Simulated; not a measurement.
## 2H-MoSe2 monolayer in a perpendicular field

The cell holds 3 atoms: 2 Se and 1 Mo. Cell: a = 3.307 Å, b = 3.307 Å, c = 21.310 Å, α = 90.0°, β = 90.0°, γ = 120.0°. Vacuum lies along c.

```xyz
3
Lattice="3.3070 0.0000 0.0000 -1.6535 2.8640 0.0000 0.0000 0.0000 21.3099" Properties=species:S:1:pos:R:3
Se    0.0000    1.9093    9.0000
Mo    0.0000    0.0000   10.6550
Se    0.0000    1.9093   12.3099
```

| Quantity | Value |
| --- | --- |
| method | plane-wave DFT, r2SCAN-D4, built-in PAW (set soft_1); PAW set soft_1 (and 12 further levels or steps) |
| program | unnamed code |
| settings of one run | cutoff 500 eV, 18×18×1 k-mesh, smearing width 0.05 eV, 1 layers, stack 2H-MoSe2 monolayer, PAW set soft 1 |
| cost | 18 runs, 5.5 min in all on 4 threads of Arm Neoverse V2, shared host (the runs of this entry) |
| notes | The program’s warnings: xc potential rough in thin density. Across the functionals the thickness runs from 5.49 to 5.55 Å; those runs use a coarser k-mesh, so they are to be compared with each other. Semilocal functionals give gaps that are too small, and excitons are not included. Spin-orbit coupling is left out, which matters for the bands of elements this heavy. |
| gap without field | 1.56 eV |
| ionisation energy, upper face | 5.55 eV |
| electron affinity, upper face | 4.00 eV |
| equivalent conductor thickness, atoms held | 5.49 Å |
| equivalent conductor thickness, atoms relaxed | 5.49 Å |
| equivalent conductor thickness, LDA | 5.55 Å |
| equivalent conductor thickness, PBE | 5.55 Å |
| equivalent conductor thickness, r2SCAN | 5.49 Å |
| equivalent conductor thickness, HSE06 | 5.49 Å |

The induced dipole equals that of a perfect conductor 5.49 Å thick, while the outer atoms lie 3.31 Å apart; an out-of-plane ε follows only once a thickness t is chosen, by 1 − 1/ε = 5.49 Å / t. The gap stays within 0.01 eV of 1.56 eV over the fields run, up to 0.5 V/Å in size.

[Logs are printed without paths, hosts, clocks, repeated set-up lines and the standing remarks that a program may print on its own settings, such as how far it seeks lower states.]

[Hosts, paths, dates, database ids (printed as entryN), source tags and the programs' standing remarks are cut or masked in the printed files.]

[Maps of the electrostatic potential energy from the program leave out the sawtooth potential of an applied field or a dipole correction, so their vacuum need not be flat; planar profiles and work functions include it.]
